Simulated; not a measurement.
# Calculated records

## LiTi, from a guessed structure to a relaxed one

Symmetry: Pm-3m, No. 221, cubic system. Conventional cell: a = 3.174 Å, b = 3.174 Å, c = 3.174 Å, α = 90.00°, β = 90.00°, γ = 90.00°. Nearest to Ti lie 8 Li at 2.75 Å. Nearest to Li lie 8 Ti at 2.75 Å. Farther neighbours are not listed.

```xyz
2
Lattice="2.2444 1.2958 1.8328 -2.2444 1.2958 1.8328 0.0000 -2.5916 1.8328" Properties=species:S:1:pos:R:3 pbc="T T T"
Ti    0.0000    0.0000    0.0000
Li    0.0000    0.0000    2.7491
```

| Quantity | Value |
| --- | --- |
| method | DFT, PBE, plane-wave PAW, files of the set soft_1, scalar-relativistic, no spin, cell and ions relaxed at zero pressure; PAW set soft_1 (and 1 further level or step) |
| program | unnamed code |
| settings of one run | cutoff 420 eV, 9×9×9 k-mesh, Fermi-Dirac occupations, smearing width 0.05 eV, PAW set soft 1 |
| cost | 2 runs, 3 s in all on 4 threads of Arm Neoverse V2, shared host (the runs of this entry) |
| notes | Bands cross the Fermi level, so it is a metal or semimetal at this level. The electron count is odd, which forces that without spin polarisation or a larger cell. The runs have no spin, and magnetism wasn’t tested. |
| space group, relaxed | Pm-3m |
| conventional cell | a = 3.174, b = 3.174, c = 3.174 Å; α = 90.0°, β = 90.0°, γ = 90.0° |
| volume per atom | 15.99 Å³ (guess 14.78) |

LiTi relaxes to Pm-3m with a = 3.174, b = 3.174 and c = 3.174 Å. The guessed volume was 8 % too small.

[Logs are printed without paths, hosts, clocks, repeated set-up lines and the standing remarks that a program may print on its own settings, such as how far it seeks lower states.]

[Hosts, paths, dates, database ids (printed as entryN), source tags and the programs' standing remarks are cut or masked in the printed files.]
